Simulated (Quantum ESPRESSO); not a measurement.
# BaF2, fluorite type, strained in the (001) plane: a series in biaxial strain in the plane, part 2 of 6

What law, if any, do the results for BaF2, fluorite type, strained in the (001) plane follow against biaxial strain in the plane?

Quantum ESPRESSO 7.5; plane-wave DFT, PBE, PseudoDojo norm-conserving pseudopotentials.

So far. Step 2 (Variable-cell relaxation of the reference):  The last row is no step: it is a fresh SCF in the final cell with a new plane-wave basis, +0 meV from the row before.

## (3) Relaxing cell and ions, -4 %

What the set-up leaves free in this member is relaxed.

m0.relax.in reads:

```
&control
  prefix = 'm0.relax'
  outdir = './out'
  pseudo_dir = './pseudo'
  nstep = 40
  forc_conv_thr = 0.001
  calculation = 'vc-relax'
/
&system
  ibrav = 0
  nat = 6
  ntyp = 2
  ecutwfc = 90
  ecutrho = 360
  occupations = 'fixed'
/
&electrons
  conv_thr = 1e-10
  mixing_beta = 0.6
  electron_maxstep = 120
/
&ions
/
&cell
  cell_dofree = 'z'
  press_conv_thr = 0.3
/
ATOMIC_SPECIES
  Ba  137.3270  Ba.dojo-sr-pbe-0.4.1-standard.upf
  F   18.9984  F.dojo-sr-pbe-0.4.1-standard.upf
CELL_PARAMETERS angstrom
  4.24951489056000 0.00000000000000 0.00000000000000
  0.00000000000000 4.24951489056000 0.00000000000000
  0.00000000000000 0.00000000000000 6.26012657900000
ATOMIC_POSITIONS crystal
  Ba  0.000000000000 0.000000000000 0.000000000000
  F   0.500000000000 0.000000000000 0.249999999400
  F   0.000000000000 0.500000000000 0.249999999400
  Ba  0.500000000000 0.500000000000 0.500000000000
  F   0.500000000000 0.000000000000 0.750000000600
  F   0.000000000000 0.500000000000 0.750000000600
K_POINTS automatic
  6 6 4 0 0 0
```

The run is started by

```bash
$ OMP_NUM_THREADS=1 mpirun -n 4 pw.x -nk 4 -in m0.relax.in > m0.relax.out
```

Log:

```text
[banner, memory and clock lines left out]
Program PWSCF v.7.5 starts
[citation notice left out]

[...]
Message from routine setup:
[...]
bravais-lattice index     =            0
     lattice parameter (alat)  =       8.0304  a.u.
     unit-cell volume          =     762.8839 (a.u.)^3
     number of atoms/cell      =            6
     number of atomic types    =            2
     number of electrons       =        48.00
     number of Kohn-Sham states=           24
     kinetic-energy cutoff     =      90.0000  Ry
     charge density cutoff     =     360.0000  Ry
     scf convergence threshold =      1.0E-10
     mixing beta               =       0.6000
     number of iterations used =            8  plain     mixing
     energy convergence thresh.=      1.0E-04
     force convergence thresh. =      1.0E-03
     press convergence thresh. =      3.0E-01
     Exchange-correlation= PBE
                           (   1   4   3   4   0   0   0)
     nstep                     =           40

[...]
PseudoPot. # 1 for Ba read from file:
     ./pseudo/Ba.dojo-sr-pbe-0.4.1-standard.upf
     Pseudo is Norm-conserving + core correction, Zval = 10.0
     Generated using ONCVPSP code by D. R. Hamann
     Using radial grid of 1958 points,  6 beta functions with:
                l(1) =   0
                l(2) =   0
                l(3) =   1
                l(4) =   1
                l(5) =   2
                l(6) =   2

     PseudoPot. # 2 for F  read from file:
     ./pseudo/F.dojo-sr-pbe-0.4.1-standard.upf
     Pseudo is Norm-conserving + core correction, Zval =  7.0
     Generated using ONCVPSP code by D. R. Hamann
     Using radial grid of  832 points,  5 beta functions with:
                l(1) =   0
                l(2) =   0
                l(3) =   1
                l(4) =   1
                l(5) =   2

     atomic species   valence    mass     pseudopotential
     Ba               10.00   137.32700     Ba( 1.00)
     F                 7.00    18.99840     F ( 1.00)

     16 Sym. Ops., with inversion, found

[...]
number of k points=    30
[...]
Dense  grid:    88083 G-vectors     FFT dimensions: (  50,  50,  72)

     Initial potential from superposition of free atoms

     starting charge      47.9669, renormalised to      48.0000
     Starting wfcs are   26 randomized atomic wfcs

     per-process dynamical memory:    92.3 Mb

     Self-consistent Calculation

     iteration #  1     ecut=    90.00 Ry     beta= 0.60
     Davidson diagonalization with overlap
     ethr =  1.00E-02,  avg # of iterations =  2.0

     total energy              =    -310.20306359 Ry
     estimated scf accuracy    <       0.93976526 Ry

     iteration #  2     ecut=    90.00 Ry     beta= 0.60
[...]
total energy              =    -310.52249558 Ry
     estimated scf accuracy    <       0.53898161 Ry

     iteration #  3     ecut=    90.00 Ry     beta= 0.60
[...]
total energy              =    -310.61505210 Ry
     estimated scf accuracy    <       0.00966634 Ry

     iteration #  4     ecut=    90.00 Ry     beta= 0.60
[...]
total energy              =    -310.61725732 Ry
     estimated scf accuracy    <       0.00795250 Ry

     iteration #  5     ecut=    90.00 Ry     beta= 0.60
[...]
total energy              =    -310.61882846 Ry
     estimated scf accuracy    <       0.00001567 Ry

     iteration #  6     ecut=    90.00 Ry     beta= 0.60
[...]
total energy              =    -310.61884595 Ry
     estimated scf accuracy    <       0.00000571 Ry

[...]
iteration #  9     ecut=    90.00 Ry     beta= 0.60
[...]
total energy              =    -310.61884652 Ry
     estimated scf accuracy    <       0.00000008 Ry

     iteration # 10     ecut=    90.00 Ry     beta= 0.60
[...]
total energy              =    -310.61884653 Ry
     estimated scf accuracy    <          3.6E-09 Ry

     iteration # 11     ecut=    90.00 Ry     beta= 0.60
[...]
total energy              =    -310.61884654 Ry
     estimated scf accuracy    <          1.2E-09 Ry

     iteration # 12     ecut=    90.00 Ry     beta= 0.60
[...]
End of self-consistent calculation

          k = 0.0000 0.0000 0.0000 ( 11027 PWs)   bands (ev):

   -19.2184 -18.8360 -15.6236 -15.3346 -15.2199 -15.0895  -4.3981  -4.3981
    -3.9668  -3.9505  -3.9505  -3.6875   2.0714   2.0714   2.1125   2.1278
     3.3556   3.3556   3.3834   3.3834   3.4248   3.5400   3.6561   3.6561

          k = 0.0000 0.0000 0.1697 ( 10964 PWs)   bands (ev):

   -19.1684 -18.8991 -15.5387 -15.3181 -15.2370 -15.1622  -4.3380  -4.3380
    -4.0222  -4.0222  -3.9287  -3.7315   2.2083   2.2083   2.2808   2.3059
     2.9884   2.9884   3.2029   3.2950   3.6092   3.6092   3.6746   3.6746

[...]
highest occupied level (ev):     3.7326

!    total energy              =    -310.61884654 Ry
     estimated scf accuracy    <          2.7E-11 Ry

     The total energy is the sum of the following terms:
     one-electron contribution =    -105.92394750 Ry
     hartree contribution      =      82.12722923 Ry
     xc contribution           =     -71.53378645 Ry
     ewald contribution        =    -215.28834182 Ry

     convergence has been achieved in  12 iterations

     Forces acting on atoms (cartesian axes, Ry/au):

     atom    1 type  1   force =     0.00000000    0.00000000    0.00000000
     atom    2 type  2   force =     0.00000000    0.00000000    0.00000000
     atom    3 type  2   force =     0.00000000    0.00000000    0.00000000
     atom    4 type  1   force =     0.00000000    0.00000000    0.00000000
     atom    5 type  2   force =     0.00000000    0.00000000   -0.00000000
     atom    6 type  2   force =     0.00000000    0.00000000   -0.00000000

     Total force =     0.000000     Total SCF correction =     0.000000
     SCF correction compared to forces is large: reduce conv_thr to get better values

     Computing stress (Cartesian axis) and pressure

          total   stress  (Ry/bohr**3)                   (kbar)     P=       52.74
   0.00040374   0.00000000   0.00000000           59.39        0.00        0.00
   0.00000000   0.00040374   0.00000000            0.00       59.39        0.00
   0.00000000   0.00000000   0.00026803            0.00        0.00       39.43

     BFGS Geometry Optimization
     Energy error            =      1.4E-03 Ry
     Gradient error          =      6.3E-10 Ry/Bohr
     Cell gradient error     =      3.9E+01 kbar

     number of scf cycles    =   1
     number of bfgs steps    =   0

     enthalpy           new  =    -310.6188465364 Ry

     new trust radius        =       0.0370159942 bohr
     new conv_thr            =            1.0E-10 Ry

     new unit-cell volume =    767.99583 a.u.^3 (   113.80524 Ang^3 )
     density =      5.11632 g/cm^3

CELL_PARAMETERS (angstrom)
   4.249514891   0.000000000   0.000000000
   0.000000000   4.249514891   0.000000000
   0.000000000   0.000000000   6.302074778

ATOMIC_POSITIONS (crystal)
Ba               0.0000000000        0.0000000000        0.0000000000
F                0.5000000000        0.0000000000        0.2499999995
F                0.0000000000        0.5000000000        0.2499999995
Ba               0.5000000000        0.5000000000        0.5000000000
F                0.5000000000        0.0000000000        0.7500000005
F                0.0000000000        0.5000000000        0.7500000005

[...]
NEW-OLD atomic charge density approx. for the potential
     New effective cutoffs (rho, wfc):  359.85   89.99

     per-process dynamical memory:   120.5 Mb

[...]
!    total energy              =    -310.62008361 Ry
[...]
Total force =     0.000000     Total SCF correction =     0.000000
[...]
number of bfgs steps    =   1
[...]
WARNING: bfgs curvature condition failed, Theta= 0.992
     new trust radius        =       0.0553388919 bohr
[...]
!    total energy              =    -310.62144783 Ry
[...]
Total force =     0.000000     Total SCF correction =     0.000000
[...]
number of bfgs steps    =   2
[...]
new trust radius        =       0.0825970221 bohr
[...]
!    total energy              =    -310.62241727 Ry
[...]
Total force =     0.000000     Total SCF correction =     0.000000
[...]
number of bfgs steps    =   3
[...]
new trust radius        =       0.0216367058 bohr
[...]
!    total energy              =    -310.62246256 Ry
[...]
Total force =     0.000000     Total SCF correction =     0.000000
[...]
Self-consistent Calculation

     iteration #  1     ecut=    90.00 Ry     beta= 0.60
     Davidson diagonalization with overlap
     ethr =  1.00E-06,  avg # of iterations =  7.9

     total energy              =    -310.31968374 Ry
     estimated scf accuracy    <       0.81582861 Ry

[...]
iteration # 13     ecut=    90.00 Ry     beta= 0.60
[...]
End of self-consistent calculation

          k = 0.0000 0.0000 0.0000 ( 11421 PWs)   bands (ev):

   -19.6473 -19.3522 -15.8703 -15.5633 -15.4769 -15.4248  -4.8015  -4.8015
    -4.4633  -4.4440  -4.4440  -4.1758   1.8611   1.8611   1.9170   1.9247
     2.9934   2.9934   3.0689   3.1329   3.1329   3.1825   3.3926   3.3926

          k = 0.0000 0.0000 0.1638 ( 11389 PWs)   bands (ev):

   -19.6078 -19.3996 -15.8013 -15.5508 -15.4897 -15.4868  -4.7528  -4.7528
    -4.5004  -4.5004  -4.4231  -4.2200   1.9848   1.9848   2.0721   2.0773
     2.6982   2.6982   2.8766   2.9641   3.3045   3.3045   3.4011   3.4011

[...]
highest occupied level (ev):     3.4421

!    total energy              =    -310.62246607 Ry
     estimated scf accuracy    <          1.7E-13 Ry

     The total energy is the sum of the following terms:
     one-electron contribution =    -109.71433473 Ry
     hartree contribution      =      83.36603936 Ry
     xc contribution           =     -71.45389125 Ry
     ewald contribution        =    -212.82027945 Ry

     convergence has been achieved in  13 iterations

     Forces acting on atoms (cartesian axes, Ry/au):

     atom    1 type  1   force =     0.00000000    0.00000000    0.00000000
     atom    2 type  2   force =     0.00000000    0.00000000    0.00000139
     atom    3 type  2   force =     0.00000000    0.00000000    0.00000139
     atom    4 type  1   force =     0.00000000    0.00000000    0.00000000
     atom    5 type  2   force =     0.00000000    0.00000000   -0.00000139
     atom    6 type  2   force =     0.00000000    0.00000000   -0.00000139

     Total force =     0.000003     Total SCF correction =     0.000000

     Computing stress (Cartesian axis) and pressure

          total   stress  (Ry/bohr**3)                   (kbar)     P=       26.31
   0.00026796   0.00000000   0.00000000           39.42        0.00        0.00
   0.00000000   0.00026796   0.00000000            0.00       39.42        0.00
   0.00000000   0.00000000   0.00000064            0.00        0.00        0.09

[...]
```

Wall time 3.8 min (4 MPI ranks of Arm Neoverse V1, shared host); peak memory 0.61 GiB; 15 min of CPU time.

Step by step:

| step | energy less that of the first step (eV) | largest force (eV/Å) | volume (Å³) |
| --- | --- | --- | --- |
| 1 | 0.0000 | 0.0000 | 113.05 |
| 2 | -0.0168 | 0.0000 | 113.81 |
| 3 | -0.0354 | 0.0000 | 114.94 |
| 4 | -0.0486 | 0.0000 | 116.65 |
| 5 | -0.0492 | 0.0000 | 117.10 |
| 6 | -0.0492 | 0.0000 | 117.10 |

| conventional cell, symmetrised | before | after | change |
| --- | --- | --- | --- |
| a (Å) | 4.250 | 4.250 | +0.0 % |
| b (Å) | 4.250 | 4.250 | +0.0 % |
| c (Å) | 6.260 | 6.484 | +3.6 % |
| volume (Å³/atom) | 18.84 | 19.52 | +3.6 % |

Final coordinates:

```xyz
6
Lattice="4.2495 0.0000 0.0000 0.0000 4.2495 0.0000 0.0000 0.0000 6.4843" Properties=species:S:1:pos:R:3 pbc="T T T"
Ba    0.0000    0.0000    0.0000
F     2.1248    0.0000    1.6211
F     0.0000    2.1248    1.6211
Ba    2.1248    2.1248    3.2421
F     2.1248    0.0000    4.8632
F     0.0000    2.1248    4.8632
```

 The last row is no step: it is a fresh SCF in the final cell with a new plane-wave basis, -0 meV from the row before.

This step gave:

```
free energy                    : -4226.2340 eV
valence top, on the run's zero : 3.442 eV
```

## (4) Ground state, -4 %

The self-consistent run of this member.

m0.scf.in reads:

```
&control
  prefix = 'm0.scf'
  outdir = './out'
  pseudo_dir = './pseudo'
  calculation = 'scf'
  tprnfor = .true.
/
&system
  ibrav = 0
  nat = 6
  ntyp = 2
  ecutwfc = 72
  ecutrho = 288
  occupations = 'fixed'
  nbnd = 28
/
&electrons
  conv_thr = 1e-09
  mixing_beta = 0.6
  electron_maxstep = 120
/
ATOMIC_SPECIES
  Ba  137.3270  Ba.dojo-sr-pbe-0.4.1-standard.upf
  F   18.9984  F.dojo-sr-pbe-0.4.1-standard.upf
CELL_PARAMETERS angstrom
  4.24951489100000 0.00000000000000 0.00000000000000
  0.00000000000000 4.24951489100000 0.00000000000000
  0.00000000000000 0.00000000000000 6.48428738300000
ATOMIC_POSITIONS crystal
  Ba  0.000000000000 0.000000000000 0.000000000000
  F   0.500000000000 0.000000000000 0.250000000000
  F   0.000000000000 0.500000000000 0.250000000000
  Ba  0.500000000000 0.500000000000 0.500000000000
  F   0.500000000000 0.000000000000 0.750000000000
  F   0.000000000000 0.500000000000 0.750000000000
K_POINTS automatic
  6 6 4 0 0 0
```

The run is started by

```bash
$ OMP_NUM_THREADS=1 mpirun -n 4 pw.x -nk 4 -in m0.scf.in > m0.scf.out
```

Log:

```text
[banner, memory and clock lines left out]
Program PWSCF v.7.5 starts
[citation notice left out]

[...]
Message from routine setup:
[...]
bravais-lattice index     =            0
     lattice parameter (alat)  =       8.0304  a.u.
     unit-cell volume          =     790.2010 (a.u.)^3
     number of atoms/cell      =            6
     number of atomic types    =            2
     number of electrons       =        48.00
     number of Kohn-Sham states=           28
     kinetic-energy cutoff     =      72.0000  Ry
     charge density cutoff     =     288.0000  Ry
     scf convergence threshold =      1.0E-09
     mixing beta               =       0.6000
     number of iterations used =            8  plain     mixing
     Exchange-correlation= PBE
                           (   1   4   3   4   0   0   0)

[...]
PseudoPot. # 1 for Ba read from file:
     ./pseudo/Ba.dojo-sr-pbe-0.4.1-standard.upf
     Pseudo is Norm-conserving + core correction, Zval = 10.0
     Generated using ONCVPSP code by D. R. Hamann
     Using radial grid of 1958 points,  6 beta functions with:
                l(1) =   0
                l(2) =   0
                l(3) =   1
                l(4) =   1
                l(5) =   2
                l(6) =   2

     PseudoPot. # 2 for F  read from file:
     ./pseudo/F.dojo-sr-pbe-0.4.1-standard.upf
     Pseudo is Norm-conserving + core correction, Zval =  7.0
     Generated using ONCVPSP code by D. R. Hamann
     Using radial grid of  832 points,  5 beta functions with:
                l(1) =   0
                l(2) =   0
                l(3) =   1
                l(4) =   1
                l(5) =   2

     atomic species   valence    mass     pseudopotential
     Ba               10.00   137.32700     Ba( 1.00)
     F                 7.00    18.99840     F ( 1.00)

     16 Sym. Ops., with inversion, found

[...]
number of k points=    30
[...]
Dense  grid:    65307 G-vectors     FFT dimensions: (  45,  45,  72)

     Initial potential from superposition of free atoms

     starting charge      47.9669, renormalised to      48.0000
     Starting wfcs are   26 randomized atomic wfcs +    2 random wfcs

     per-process dynamical memory:    72.4 Mb

     Self-consistent Calculation

     iteration #  1     ecut=    72.00 Ry     beta= 0.60
     Davidson diagonalization with overlap
     ethr =  1.00E-02,  avg # of iterations =  5.6

     total energy              =    -310.28791308 Ry
     estimated scf accuracy    <       0.84025439 Ry

     iteration #  2     ecut=    72.00 Ry     beta= 0.60
[...]
total energy              =    -310.53774266 Ry
     estimated scf accuracy    <       0.41832181 Ry

     iteration #  3     ecut=    72.00 Ry     beta= 0.60
[...]
total energy              =    -310.61838522 Ry
     estimated scf accuracy    <       0.00788545 Ry

     iteration #  4     ecut=    72.00 Ry     beta= 0.60
[...]
total energy              =    -310.61905245 Ry
     estimated scf accuracy    <       0.00167077 Ry

     iteration #  5     ecut=    72.00 Ry     beta= 0.60
[...]
total energy              =    -310.61937619 Ry
     estimated scf accuracy    <       0.00000627 Ry

     iteration #  6     ecut=    72.00 Ry     beta= 0.60
[...]
total energy              =    -310.61938187 Ry
     estimated scf accuracy    <       0.00000383 Ry

     iteration #  7     ecut=    72.00 Ry     beta= 0.60
[...]
total energy              =    -310.61938033 Ry
     estimated scf accuracy    <       0.00000302 Ry

     iteration #  8     ecut=    72.00 Ry     beta= 0.60
[...]
total energy              =    -310.61938103 Ry
     estimated scf accuracy    <       0.00000001 Ry

     iteration #  9     ecut=    72.00 Ry     beta= 0.60
[...]
total energy              =    -310.61938103 Ry
     estimated scf accuracy    <          6.7E-09 Ry

     iteration # 10     ecut=    72.00 Ry     beta= 0.60
[...]
End of self-consistent calculation

          k = 0.0000 0.0000 0.0000 (  8205 PWs)   bands (ev):

   -19.6476 -19.3523 -15.8735 -15.5666 -15.4803 -15.4279  -4.8017  -4.8017
    -4.4633  -4.4441  -4.4441  -4.1760   1.8602   1.8602   1.9157   1.9235
     2.9921   2.9921   3.0675   3.1315   3.1315   3.1818   3.3915   3.3915
    10.2044  10.6105  12.0675  12.3910

          k = 0.0000 0.0000 0.1638 (  8141 PWs)   bands (ev):

   -19.6080 -19.3997 -15.8044 -15.5541 -15.4931 -15.4899  -4.7529  -4.7529
    -4.5005  -4.5005  -4.4232  -4.2202   1.9841   1.9841   2.0713   2.0766
     2.6972   2.6972   2.8757   2.9629   3.3034   3.3034   3.3999   3.3999
    10.5739  10.7615  12.3155  12.4146

[...]
highest occupied, lowest unoccupied level (ev):     3.4409   10.2044

!    total energy              =    -310.61938103 Ry
     estimated scf accuracy    <          4.1E-10 Ry

     The total energy is the sum of the following terms:
     one-electron contribution =    -109.70838931 Ry
     hartree contribution      =      83.36137972 Ry
     xc contribution           =     -71.45209200 Ry
     ewald contribution        =    -212.82027944 Ry

     convergence has been achieved in  10 iterations

     Forces acting on atoms (cartesian axes, Ry/au):

     atom    1 type  1   force =     0.00000000    0.00000000    0.00000000
     atom    2 type  2   force =     0.00000000    0.00000000    0.00000001
     atom    3 type  2   force =     0.00000000    0.00000000    0.00000001
     atom    4 type  1   force =     0.00000000    0.00000000    0.00000000
     atom    5 type  2   force =     0.00000000    0.00000000   -0.00000001
     atom    6 type  2   force =     0.00000000    0.00000000   -0.00000001

     Total force =     0.000000     Total SCF correction =     0.000000
     SCF correction compared to forces is large: reduce conv_thr to get better values

[...]
```

It took 35 s on 4 MPI ranks; peak memory 0.49 GiB; 2.3 min of CPU time.

Numbers from this step:

* free energy: -4226.1920 eV
* valence top, on the run's zero: 3.441 eV
* conduction bottom, on the run's zero: 10.20 eV
* gap by band count: 6.763 eV

[end of part 2 of 6]

[Logs are printed without paths, hosts, clocks, repeated set-up lines and the standing remarks that a program may print on its own settings, such as how far it seeks lower states.]

[Hosts, paths, dates, database ids (printed as entryN), source tags and the programs' standing remarks are cut or masked in the printed files.]

[Maps of the electrostatic potential energy from the unnamed code leave out the sawtooth potential of an applied field or a dipole correction, so their vacuum need not be flat; planar profiles and work functions include it.]
